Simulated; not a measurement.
## Ni(111): dipole of the cell against applied field, fitted and tested on a withheld row

System: Ni(111), 6 Ni in the cell. Cell as run: a = 2.489, b = 2.489, c = 28.161 Å, angles 90.0, 90.0, 60.0°, 6 atoms. From the study “How Ni(111) screens a field”.

Method: plane-wave DFT, PBE, built-in PAW; screening of a field by a metal slab. The program's warnings: xc potential rough in thin density. The atoms are held at bulk positions with the tabulated experimental lattice constant.

Computed values, one withheld:

| applied field (V/Å) | dipole of the cell (e·Å) |
| --- | --- |
| -0.2 | -0.0794 |
| -0.1 | -0.0397 |
| -0.05 | -0.0198 |
| 0 | 0.0000 |
| 0.05 | 0.0198 |
| 0.1 | 0.0397 |
| 0.2 | 0.0794 |
| 0.4 | ? |

**Question.** What dipole of the cell should the row at applied field = 0.4 V/Å hold? Fit a suitable law to the other rows.

**Law.** In a weak field the induced dipole is proportional to the field, so the points should lie on a straight line whose intercept is the permanent dipole. In symbols, p = c0 + c1 F, with dipole of the cell in e·Å.

**Fit.** Least squares on 7 rows: the means are -3.9651e-18 for F and 0 for the value; the sums about the means are Sxx = 0.105 and Sxy = 0.04168. So c1 = Sxy/Sxx = 0.396952 and c0 = 0 − c1 × (-3.9651e-18) = 0.

| applied field (V/Å) | computed | fit | computed − fit |
| --- | --- | --- | --- |
| -0.2 | -0.0794 | -0.07939 | -0.00001 |
| -0.1 | -0.0397 | -0.03970 | 0.00000 |
| -0.05 | -0.0198 | -0.01985 | 0.00005 |
| 0 | 0.0000 | 0.00000 | 0.00000 |
| 0.05 | 0.0198 | 0.01985 | -0.00005 |
| 0.1 | 0.0397 | 0.03970 | 0.00000 |
| 0.2 | 0.0794 | 0.07939 | 0.00001 |

The slope, 0.397 e Å²/V, is the response of the cell; times 14.40 eV Å it is a polarisability volume α of 5.72 Å³. Over the cell's area of 5.365 Å², 4πα/A = 13.4 Å, which in a slab model is d (1 − 1/ε).

**Prediction.** At applied field = 0.4 V/Å the law predicts 0.15878 e·Å. The computed value is 0.1588 e·Å, within one unit of its last digit of the prediction. The row lies beyond the fitted rows, so this is an extrapolation. The miss is of the size of the rounding of the printed values.

Wall times in the study that this comes from, which may hold more runs than are used here (SCF, PBE, spin-polarised, Ni, 6 atoms, k-mesh 24×24×1, cutoff 420 eV): 8 runs, 73 to 81 s each, on 4 threads of Arm Neoverse V2, shared host.

[Hosts, paths, dates, database ids (printed as entryN), source tags and the programs' standing remarks are cut or masked in the printed files.]

[Maps of the electrostatic potential energy from the program leave out the sawtooth potential of an applied field or a dipole correction, so their vacuum need not be flat; planar profiles and work functions include it.]
